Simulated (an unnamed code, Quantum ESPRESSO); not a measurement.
# Ni(100), 5 layers, one monolayer of C on top sites: vacuum level and surface dipole, part 8 of 12

Aim: the work function of each face of Ni(100), 5 layers, one monolayer of C on top sites, and how it moves with functional, pseudopotentials and boundary condition.

Quantum ESPRESSO 7.5; plane-wave DFT, PBE, GBRV ultrasoft pseudopotentials; geometry and cross-check by the unnamed code with PAW datasets.

So far. Step 13 (Self-consistent run: revPBE, GBRV ultrasoft): The upper face goes from 6.526 eV (PBE, GBRV) to 6.429 eV, a change of -0.096 eV. Step 14 (Self-consistent run, with startingpot = atomic): The message is a late symptom: the SCF loop had diverged, with an estimated accuracy of 4.31e+04 Ry in its last cycle.

## Step 15: SCF with pw.x

Level of this step: plane-wave DFT, PW91, GBRV ultrasoft pseudopotentials made under PBE (Quantum ESPRESSO).

gbrv-pw91.pre.in reads:

```
&control
  prefix = 'gbrv-pw91.pre'
  outdir = './out'
  pseudo_dir = './pseudo'
  calculation = 'scf'
  tprnfor = .true.
/
&system
  ibrav = 0
  nat = 6
  ntyp = 2
  ecutwfc = 40
  ecutrho = 200
  input_dft = 'pw91'
  occupations = 'smearing'
  smearing = 'mv'
  degauss = 0.02
  nspin = 2
  starting_magnetization(1) = 0.12
/
&electrons
  conv_thr = 1e-05
  mixing_beta = 0.4
  electron_maxstep = 120
  mixing_mode = 'local-TF'
/
ATOMIC_SPECIES
  Ni  58.6934  ni_pbe_v1.4.uspp.F.UPF
  C   12.0110  c_pbe_v1.2.uspp.F.UPF
CELL_PARAMETERS angstrom
  2.48901586980000 0.00000000000000 0.00000000000000
  0.00000000000000 2.48901586980000 0.00000000000000
  0.00000000000000 0.00000000000000 26.04000000000000
ATOMIC_POSITIONS crystal
  Ni  0.000000000000 0.000000000000 -0.168558319898
  Ni  0.500000000000 0.500000000000 -0.100969994298
  Ni  0.000000000000 0.000000000000 -0.033381668598
  Ni  0.500000000000 0.500000000000 0.033440695370
  Ni  -0.000000000000 0.000000000000 0.104249706540
  C   0.000000000000 0.000000000000 0.168558319898
K_POINTS automatic
  12 12 1 0 0 0
```

Command:

```console
> OMP_NUM_THREADS=1 mpirun -n 4 pw.x -nk 4 -in gbrv-pw91.pre.in > gbrv-pw91.pre.out
```

The log of the run:

```text
[banner, memory and clock lines left out]
Program PWSCF v.7.5 starts
[citation notice left out]

[...]
Message from routine setup:
[...]
bravais-lattice index     =            0
     lattice parameter (alat)  =       4.7036  a.u.
     unit-cell volume          =    1088.6616 (a.u.)^3
     number of atoms/cell      =            6
     number of atomic types    =            2
     number of electrons       =        94.00
     number of Kohn-Sham states=           56
     kinetic-energy cutoff     =      40.0000  Ry
     charge density cutoff     =     200.0000  Ry
     scf convergence threshold =      1.0E-05
     mixing beta               =       0.4000
     number of iterations used =            8  local-TF  mixing
     Exchange-correlation= PW91
                           (   1   4   2   2   0   0   0)

[...]
PseudoPot. # 1 for Ni read from file:
     ./pseudo/ni_pbe_v1.4.uspp.F.UPF
     Pseudo is Ultrasoft + core correction, Zval = 18.0
     Generated by new atomic code, or converted to UPF format
     Using radial grid of  865 points,  6 beta functions with:
                l(1) =   0
                l(2) =   0
                l(3) =   1
                l(4) =   1
                l(5) =   2
                l(6) =   2
     Q(r) pseudized with 10 coefficients,  rinner =    0.980   0.980   0.980
                                                       0.980   0.980

     PseudoPot. # 2 for C  read from file:
     ./pseudo/c_pbe_v1.2.uspp.F.UPF
     Pseudo is Ultrasoft + core correction, Zval =  4.0
     Generated by new atomic code, or converted to UPF format
     Using radial grid of  721 points,  4 beta functions with:
                l(1) =   0
                l(2) =   0
                l(3) =   1
                l(4) =   1
     Q(r) pseudized with  8 coefficients,  rinner =    1.100   1.100   1.100

     atomic species   valence    mass     pseudopotential
     Ni               18.00    58.69340     Ni( 1.00)
     C                 4.00    12.01100     C ( 1.00)

     Starting magnetic structure
     atomic species   magnetization
     Ni              0.120
     C               0.000

      8 Sym. Ops. (no inversion) found

[...]
number of k points=    28  Marzari-Vanderbilt smearing, width (Ry)=  0.0200
[...]
Dense  grid:    52065 G-vectors     FFT dimensions: (  24,  24, 225)

     Smooth grid:    37235 G-vectors     FFT dimensions: (  20,  20, 200)

     Check: negative core charge=   -0.000013
     Generating pointlists ...
     new r_m :   0.2775 (alat units)  1.3054 (a.u.) for type    1
     new r_m :   0.2775 (alat units)  1.3054 (a.u.) for type    2

     Initial potential from superposition of free atoms

     starting charge      84.0000, renormalised to      94.0000

     negative rho (up, down):  1.205E-03 9.430E-04
     Starting wfcs are   69 randomized atomic wfcs

     Self-consistent Calculation

     iteration #  1     ecut=    40.00 Ry     beta= 0.40
     Davidson diagonalization with overlap
     ethr =  1.00E-02,  avg # of iterations =  9.7

     negative rho (up, down):  1.943E-01 1.890E-01

     total energy              =   -1703.11116316 Ry
     estimated scf accuracy    <    1777.71166633 Ry

     total magnetization       =     1.81 Bohr mag/cell
     absolute magnetization    =     2.09 Bohr mag/cell

     iteration #  2     ecut=    40.00 Ry     beta= 0.40
[...]
negative rho (up, down):  1.861E-01 1.830E-01

[...]
total energy              =   -1721.21155701 Ry
     estimated scf accuracy    <     348.11587390 Ry

     total magnetization       =     0.68 Bohr mag/cell
     absolute magnetization    =     1.05 Bohr mag/cell

     iteration #  3     ecut=    40.00 Ry     beta= 0.40
[...]
negative rho (up, down):  1.297E-01 1.282E-01

[...]
total energy              =   -1728.28077937 Ry
     estimated scf accuracy    <      31.53855967 Ry

     total magnetization       =     2.86 Bohr mag/cell
     absolute magnetization    =     3.21 Bohr mag/cell

     iteration #  4     ecut=    40.00 Ry     beta= 0.40
[...]
negative rho (up, down):  1.113E-01 1.106E-01

[...]
total energy              =   -1728.56855738 Ry
     estimated scf accuracy    <      17.44791676 Ry

     total magnetization       =     1.92 Bohr mag/cell
     absolute magnetization    =     2.37 Bohr mag/cell

     iteration #  5     ecut=    40.00 Ry     beta= 0.40
[...]
negative rho (up, down):  9.371E-02 9.371E-02

[...]
total energy              =   -1728.30204805 Ry
     estimated scf accuracy    <      21.06240465 Ry

     total magnetization       =     1.47 Bohr mag/cell
     absolute magnetization    =     1.97 Bohr mag/cell

     iteration #  6     ecut=    40.00 Ry     beta= 0.40
[...]
negative rho (up, down):  8.931E-02 8.926E-02

[...]
total energy              =   -1728.70731957 Ry
     estimated scf accuracy    <       2.78244657 Ry

     total magnetization       =     2.62 Bohr mag/cell
     absolute magnetization    =     2.92 Bohr mag/cell

[...]
iteration # 32     ecut=    40.00 Ry     beta= 0.40
[...]
negative rho (up, down):  5.977E-04 6.322E-04

[...]
total energy              =   -1728.25753518 Ry
     estimated scf accuracy    <       0.00005761 Ry

     total magnetization       =     2.80 Bohr mag/cell
     absolute magnetization    =     3.22 Bohr mag/cell

     iteration # 33     ecut=    40.00 Ry     beta= 0.40
[...]
negative rho (up, down):  4.691E-04 5.187E-04

[...]
total energy              =   -1728.25752231 Ry
     estimated scf accuracy    <       0.00002554 Ry

     total magnetization       =     2.80 Bohr mag/cell
     absolute magnetization    =     3.22 Bohr mag/cell

     iteration # 34     ecut=    40.00 Ry     beta= 0.40
[...]
negative rho (up, down):  3.838E-04 4.422E-04

[...]
total energy              =   -1728.25750923 Ry
     estimated scf accuracy    <       0.00001656 Ry

     total magnetization       =     2.80 Bohr mag/cell
     absolute magnetization    =     3.22 Bohr mag/cell

     iteration # 35     ecut=    40.00 Ry     beta= 0.40
[...]
negative rho (up, down):  3.571E-04 4.212E-04

     Magnetic moment per site  (integrated on atomic sphere of radius R)
     atom   1 (R=0.278)  charge= 14.5283  magn=  0.7427
     atom   2 (R=0.278)  charge= 14.5090  magn=  0.7007
     atom   3 (R=0.278)  charge= 14.5102  magn=  0.6698
     atom   4 (R=0.278)  charge= 14.5207  magn=  0.5926
     atom   5 (R=0.278)  charge= 14.5234  magn=  0.0741
     atom   6 (R=0.278)  charge=  1.9742  magn=  0.0105

[...]
End of self-consistent calculation

 ------ SPIN UP ------------

          k = 0.0000 0.0000 0.0000 (  4687 PWs)   bands (ev):

  -100.9424-100.8299-100.7934-100.5465-100.4565 -61.9492 -61.2708 -61.1651
   -61.1476 -61.1476 -61.1023 -61.1023 -60.9750 -60.9750 -60.8890 -60.8890
   -60.8864 -60.8497 -60.8497 -60.7113  -9.1937  -5.6485  -4.3465  -2.7407
    -1.8310  -1.6367  -1.1226  -0.6942  -0.5589  -0.2752   0.1481   0.4220
     0.5129   0.5129   0.7275   0.7275   1.2478   1.2966   1.2966   1.4094
     1.6180   1.6760   1.9159   1.9653   1.9653   2.0779   2.2510   2.3411
     2.3411   2.3541   2.7691   4.4924   6.8382   6.8382   8.1009   8.7234

          k = 0.0000 0.0833 0.0000 (  4689 PWs)   bands (ev):

  -100.9417-100.8289-100.7929-100.5458-100.4558 -61.9485 -61.2693 -61.1734
   -61.1473 -61.1463 -61.1102 -61.1021 -60.9831 -60.9742 -60.8968 -60.8887
   -60.8848 -60.8570 -60.8492 -60.7107  -9.0780  -5.4720  -4.1848  -2.5993
    -1.7401  -1.5279  -1.0661  -0.6536  -0.4988  -0.2391   0.1631   0.3898
     0.4963   0.5370   0.6836   0.7319   0.9768   1.2443   1.3151   1.5399
     1.6657   1.6713   1.7799   1.8152   1.9527   2.0976   2.1325   2.1825
     2.2835   2.3882   3.2033   4.9261   6.3723   6.8875   8.2728   8.8878

[...]
the Fermi energy is     2.9605 ev

!    total energy              =   -1728.25750422 Ry
     estimated scf accuracy    <       0.00000157 Ry
     smearing contrib. (-TS)   =       0.00067308 Ry
     internal energy E=F+TS    =   -1728.25817730 Ry

     The total energy is F=E-TS. E is the sum of the following terms:
     one-electron contribution =  -18025.33447647 Ry
     hartree contribution      =    9023.34335651 Ry
     xc contribution           =    -181.72274289 Ry
     ewald contribution        =    7455.45568555 Ry

     total magnetization       =     2.80 Bohr mag/cell
     absolute magnetization    =     3.22 Bohr mag/cell

     convergence has been achieved in  35 iterations

     negative rho (up, down):  3.571E-04 4.212E-04

     Forces acting on atoms (cartesian axes, Ry/au):

     atom    1 type  1   force =     0.00000000    0.00000000    0.01669367
     atom    2 type  1   force =     0.00000000    0.00000000   -0.01604198
     atom    3 type  1   force =     0.00000000    0.00000000    0.00125391
     atom    4 type  1   force =     0.00000000    0.00000000   -0.00309908
     atom    5 type  1   force =     0.00000000    0.00000000   -0.00078445
     atom    6 type  2   force =     0.00000000    0.00000000    0.00197792

     Total force =     0.023489     Total SCF correction =     0.012368
     SCF correction compared to forces is large: reduce conv_thr to get better values

[...]
```

Numbers from this step:

```
free energy            : -23514.1412 eV
Fermi energy           : 2.961 eV
total moment           : 2.8 μB
absolute magnetization : 3.22 μB
site moments           : 0.7427, 0.7007, 0.6698, 0.5926, 0.0741, 0.0105 μB
```

[end of part 8 of 12]

[Logs are printed without paths, hosts, clocks, repeated set-up lines and the standing remarks that a program may print on its own settings, such as how far it seeks lower states.]

[Hosts, paths, dates, database ids (printed as entryN), source tags and the programs' standing remarks are cut or masked in the printed files.]

[Maps of the electrostatic potential energy from the unnamed code leave out the sawtooth potential of an applied field or a dipole correction, so their vacuum need not be flat; planar profiles and work functions include it.]
